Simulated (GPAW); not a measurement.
**H2 in line between two Al chains: converging a transmission**

Aim: the cheapest settings that leave the conductance of H2 in line between two Al chains unchanged.

Main program and level: GPAW 26.7.0; GPAW LCAO, PAW setups; Landauer transmission from Green's functions with principal layers (ASE), zero bias.

## (1) Starting point

The cell holds 14 atoms: 12 Al and 2 H. Cell: a = 9.000 Å, b = 9.000 Å, c = 30.064 Å, α = 90.0°, β = 90.0°, γ = 90.0°. Regions: left lead, 6 atoms (6 Al); channel, 2 atoms (2 H); right lead, 6 atoms (6 Al). Vacuum lies along a and b. The structure is stacked along c, and the current runs across the ab planes.

Structure file:

```cif
data_structure
_symmetry_space_group_name_H-M 'P 1'
_symmetry_Int_Tables_number 1
_cell_length_a 9.0000
_cell_length_b 9.0000
_cell_length_c 30.0638
_cell_angle_alpha 90.000
_cell_angle_beta 90.000
_cell_angle_gamma 90.000
_cell_volume 2435.17
loop_
_atom_site_label
_atom_site_type_symbol
_atom_site_fract_x
_atom_site_fract_y
_atom_site_fract_z
_atom_site_occupancy
Al1 Al 0.50000 0.50000 0.03992 1
Al2 Al 0.50000 0.50000 0.11975 1
Al3 Al 0.50000 0.50000 0.19958 1
Al4 Al 0.50000 0.50000 0.27941 1
Al5 Al 0.50000 0.50000 0.35924 1
Al6 Al 0.50000 0.50000 0.43907 1
H7 H 0.50000 0.50000 0.48586 1
H8 H 0.50000 0.50000 0.51414 1
Al9 Al 0.50000 0.50000 0.56093 1
Al10 Al 0.50000 0.50000 0.64076 1
Al11 Al 0.50000 0.50000 0.72059 1
Al12 Al 0.50000 0.50000 0.80042 1
Al13 Al 0.50000 0.50000 0.88025 1
Al14 Al 0.50000 0.50000 0.96008 1
```

## (2) The reference run

All settings start at ordinary values; they are then varied in turn, with meshes following the cell where its length changes.

run.py

```python
import json
import numpy as np
from ase import Atoms
from ase.transport.calculators import TransportCalculator
from gpaw import GPAW, FermiDirac
from gpaw.lcao.tools import get_lcao_hamiltonian
from scipy.linalg import eigh

# The junction with lead layers at both ends, along the third cell vector
device = Atoms(
    ['Al', 'Al', 'Al', 'Al', 'Al', 'Al', 'H', 'H', 'Al', 'Al', 'Al', 'Al', 'Al', 'Al'],
    positions=[
        [4.50000, 4.50000, 1.20000],
        [4.50000, 4.50000, 3.60000],
        [4.50000, 4.50000, 6.00000],
        [4.50000, 4.50000, 8.40000],
        [4.50000, 4.50000, 10.80000],
        [4.50000, 4.50000, 13.20000],
        [4.50000, 4.50000, 14.60690],
        [4.50000, 4.50000, 15.45690],
        [4.50000, 4.50000, 16.86380],
        [4.50000, 4.50000, 19.26380],
        [4.50000, 4.50000, 21.66380],
        [4.50000, 4.50000, 24.06380],
        [4.50000, 4.50000, 26.46380],
        [4.50000, 4.50000, 28.86380]],
    cell=[[9.0, 0.0, 0.0], [0.0, 9.0, 0.0], [0.0, 0.0, 30.0638]],
    pbc=True)

# One principal layer of the lead: the first 4 atoms of the device
lead = Atoms(
    ['Al', 'Al', 'Al', 'Al'],
    positions=[
        [4.50000, 4.50000, 1.20000],
        [4.50000, 4.50000, 3.60000],
        [4.50000, 4.50000, 6.00000],
        [4.50000, 4.50000, 8.40000]],
    cell=[[9.0, 0.0, 0.0], [0.0, 9.0, 0.0], [0.0, 0.0, 9.6]],
    pbc=True)

settings = dict(mode='lcao', basis='dzp', xc='LDA', h=0.2,
                occupations=FermiDirac(0.1), maxiter=250,
                mixer=dict(beta=0.1, nmaxold=8, weight=100.0),
                convergence=dict(density=0.0001))
energies = np.arange(-3, 3 + 1e-9, 0.075)
eta = 0.0001
n1, n2 = 1, 1
# k and -k transmit alike, so half of the mesh across the current serves
mesh = [(i, j) for i in range(n1) for j in range(n2) if (i, j) <= (-i % n1, -j % n2)]
weights = np.array([1 if (i, j) == (-i % n1, -j % n2) else 2 for i, j in mesh]) / (n1 * n2)


def ground_state(atoms, size, txt):
    atoms.calc = GPAW(kpts={'size': size, 'gamma': True}, symmetry={'tolerance': 1e-3}, txt=txt, **settings)
    atoms.get_potential_energy()
    return atoms.calc.get_fermi_level()


def blocks(atoms, fermi, points, nz, cells):
    """H - E_F S and S between cell 0 and the cells above it, at each point across the current."""
    kz = np.arange(nz) / nz
    calc = atoms.calc.fixed_density(kpts=[(*k, z) for k in points for z in kz], symmetry='off', txt=None)
    H, S = get_lcao_hamiltonian(calc)
    H = (H - fermi * S).reshape(len(H), len(points), nz, *S.shape[1:])
    S = S.reshape(H.shape[1:])
    phases = [np.exp(-2j * np.pi * kz * R) / nz for R in cells]
    return [(np.einsum('skzij,z->ksij', H, p), np.einsum('kzij,z->kij', S, p)) for p in phases]


def pair(a, b):
    return np.block([[a, b], [b.T.conj(), a]])


def count_channels(h, s, cells, nk=240):
    """Half the number of times that the lead's bands cross each energy, unfolded to its shortest repeat."""
    b = len(h) // cells
    bands = []
    for k in (np.arange(nk + 1) + 0.5) / nk:
        hk, sk = h[:b, :b].copy(), s[:b, :b].copy()
        for R in range(1, cells):
            phase, block = np.exp(2j * np.pi * k * R), slice(R * b, (R + 1) * b)
            hk += h[:b, block] * phase + (h[:b, block] * phase).T.conj()
            sk += s[:b, block] * phase + (s[:b, block] * phase).T.conj()
        bands.append(eigh(hk, sk, eigvals_only=True))
    below = np.array(bands)[:, :, None] < energies
    return (below[1:] != below[:-1]).sum((0, 1)) / 2


fermi_lead = ground_state(lead, (1, 1, 12), 'lead.txt')
fermi_device = ground_state(device, (1, 1, 3), 'device.txt')
T, channels, eigen, tail, misfit, shifts = [], [], [], 0.0, 0.0, []
for first in range(0, len(mesh), 566):
    points = [(i / n1, j / n2) for i, j in mesh[first:first + 566]]
    (H0k, S0k), (H1k, S1k), (H2k, _) = blocks(lead, fermi_lead, points, 5, range(3))
    [(Hk, Sk)] = blocks(device, fermi_device, points, 2, [0])
    tail = max(tail, abs(H2k).max())
    for H0, S0, H1, S1, H, S in zip(H0k, S0k, H1k, S1k, Hk, Sk):
        n = len(S0)
        # Shift the lead onto the potential of the device's first layer
        shift = ((H[:, 0, 0] - H0[:, 0, 0]) / S0[0, 0]).real.mean()
        shifts.append(shift)
        misfit = max(misfit, abs(H[:, :n, :n] - H0 - shift * S0).max())
        Tk, Ck, Ek = [], [], []
        for s in range(len(H)):
            t = s % len(H0)  # a lead without moments serves both spins
            h1, s1 = pair(H0[t] + shift * S0, H1[t] + shift * S1), pair(S0, S1)
            leads = dict(h1=h1, s1=s1, energies=energies, eta=eta, eta1=eta, eta2=eta)
            calc = TransportCalculator(h=H[s], s=S, eigenchannels=0, **leads)
            Tk.append(calc.get_transmission())
            Ck.append(count_channels(h1, s1, 8))
        T.append(Tk)
        channels.append(Ck)
        eigen.append(Ek)
T, channels = np.array(T), np.array(channels)
mean, open_channels = np.einsum('kse,k->se', T, weights), np.einsum('kse,k->se', channels, weights)

print(f'basis functions: device {len(S)}, principal layer {n}')
print(f'Fermi level: lead {fermi_lead:.4f} eV, device {fermi_device:.4f} eV; lead shifted by {np.mean(shifts):.4f} eV')
print(f'largest coupling past the next layer {tail:.2e} eV, largest misfit of the first layer {misfit:.3f} eV')
print('  E-E_F (eV)   ' + 'T (one spin)  channels')
for e, t, c in zip(energies, mean.T, open_channels.T):
    print(f'{e:10.3f}  ', *[f'{x:11.4e}' for x in t], *[f'{x:9.4f}' for x in c])

kT = 8.617333e-5 * 500
fine = np.linspace(energies[0], energies[-1], 4001)
both = np.exp(np.interp(fine, energies, np.log(np.maximum(mean.sum(0) * 2 / len(mean), 1e-30))))
fermi = lambda mu: 1 / (1 + np.exp(np.clip((fine - mu) / kT, -200, 200)))
slope = fermi(0) * (1 - fermi(0)) / kT
G = np.trapezoid(both * slope, fine) / 2
seebeck = -np.trapezoid(both * slope * fine, fine) / (2 * G * 500) * 1e6
print(f'conductance at 500 K: {G:.5g} G0 a cell; thermopower {seebeck:.4g} uV/K')
bias = [0.1, 0.2, 0.5, 1.0, 1.5, 2.0]
current = [38.74 * np.trapezoid(both * (fermi(V / 2) - fermi(-V / 2)), fine) for V in bias]
for V, I in zip(bias, current):
    print(f'current from the zero-bias T(E) at {V} V: {I:.5g} uA')
zero = abs(energies).argmin()
json.dump(dict(energies=energies.tolist(), T=mean.tolist(), channels=open_channels.tolist(), G=G, seebeck=seebeck,
               bias=bias, current=current, tail=tail, misfit=misfit, shift=np.mean(shifts), n_device=len(S), n_lead=n,
               fermi=[fermi_lead, fermi_device], energy=device.get_potential_energy(),
               moments=device.get_magnetic_moments().tolist(), mesh=mesh, weights=weights.tolist(),
               T_k=T[:, :, zero].tolist(), eigen=np.array(eigen[0]).tolist()), open('result.json', 'w'))
```

The run is started by

```bash
OMP_NUM_THREADS=1 OPENBLAS_NUM_THREADS=2 python run.py
```

The runs that follow: grid spacing: h = 0.3; varying the grid spacing; grid spacing: h = 0.16; grid spacing: h = 0.14; convergence in the grid spacing; width of the vacuum box; width of the vacuum box, box 6 × 6 Å; varying the width of the vacuum box, box 7.5 × 7.5 Å; width of the vacuum box, box 11 × 11 Å; varying the width of the vacuum box, box 13 × 13 Å; convergence in the width of the vacuum box; varying the k-points along the lead: lead_nz = 2; K-points along the lead: lead_nz = 4; K-points along the lead: lead_nz = 8; varying the k-points along the lead: lead_nz = 30; convergence in the k-points along the lead; periods in a principal layer; varying the periods in a principal layer; convergence in the periods in a principal layer. Settings of the main run: DZP basis, LDA, grid spacing 0.2 Å, smearing width 0.1 eV, energies (-3, 3, 0.075) eV, broadening 0.0001 eV, 1×1×3 SCF mesh, 12 k-points along the leads, period 9.6 Å, temperature 500 K, bias (0.1, 0.2, 0.5, 1, 1.5, 2) V.

Before running: what should come out for the conductance at the base settings, range over the grid spacing, range over the k-points along the lead (2 to 30) and range over the periods in a principal layer (2 to 5)?

Current over bias at the lowest bias computed gives the conductance there: 110 μS, or 1.41 G₀ with G₀ = 2e²/h = 77.5 μS. At the base settings the conductance, averaged at 500 K, is 1.42 G₀. In the grid spacing, no value tried moves the conductance by 3 %.

| Quantity | Value |
| --- | --- |
| conductance at the base settings | 1.42 G₀ |
| range over the grid spacing (0.14 to 0.3 Å) | 1.42 to 1.42 G₀ |
| range over the width of the vacuum box (5 to 13 Å) | 1.40 to 1.58 G₀ |
| range over the k-points along the lead (2 to 30) | 1.42 to 1.42 G₀ |
| range over the periods in a principal layer (2 to 5) | 1.42 to 1.42 G₀ |

In the width of the vacuum box, 7.5 Å already gives the conductance within 3 % of the finest value tried; currents at finite bias may need more. In the k-points along the lead, no value tried moves the conductance by 3 %. In the periods in a principal layer, no value tried moves the conductance by 3 %. T is read at the junction's Fermi level after the lead is aligned to it, so the test of the lead's mesh is blind to a shift of the lead's own level, and the junction's own mesh wasn't varied. Over the ranges tried, the width of the vacuum box moves it most, counted as a ratio. The geometry was built from estimated bond lengths and not relaxed, so the numbers describe this model structure. An evenly spaced straight chain is an idealisation: free chains tend to dimerise, zigzag or, where a band edge lies near the Fermi level, turn magnetic. The currents use the zero-bias T(E) throughout, which holds only while the bias is small against the distance to the nearest feature.

Wall times in the study that this comes from, which may hold more runs than are used here (GPAW, transmission, LDA, LCAO, Al6H, 14 atoms, k-mesh 1×1×3, basis dzp, transverse mesh 1×1): 18 runs, 14 s to 2.1 min each, on 2 threads of Intel Xeon 6975P-C (Granite Rapids), shared host.

[Logs are printed without paths, hosts, clocks, repeated set-up lines and the standing remarks that a program may print on its own settings, such as how far it seeks lower states.]

[Hosts, paths, dates, database ids (printed as entryN), source tags and the programs' standing remarks are cut or masked in the printed files.]
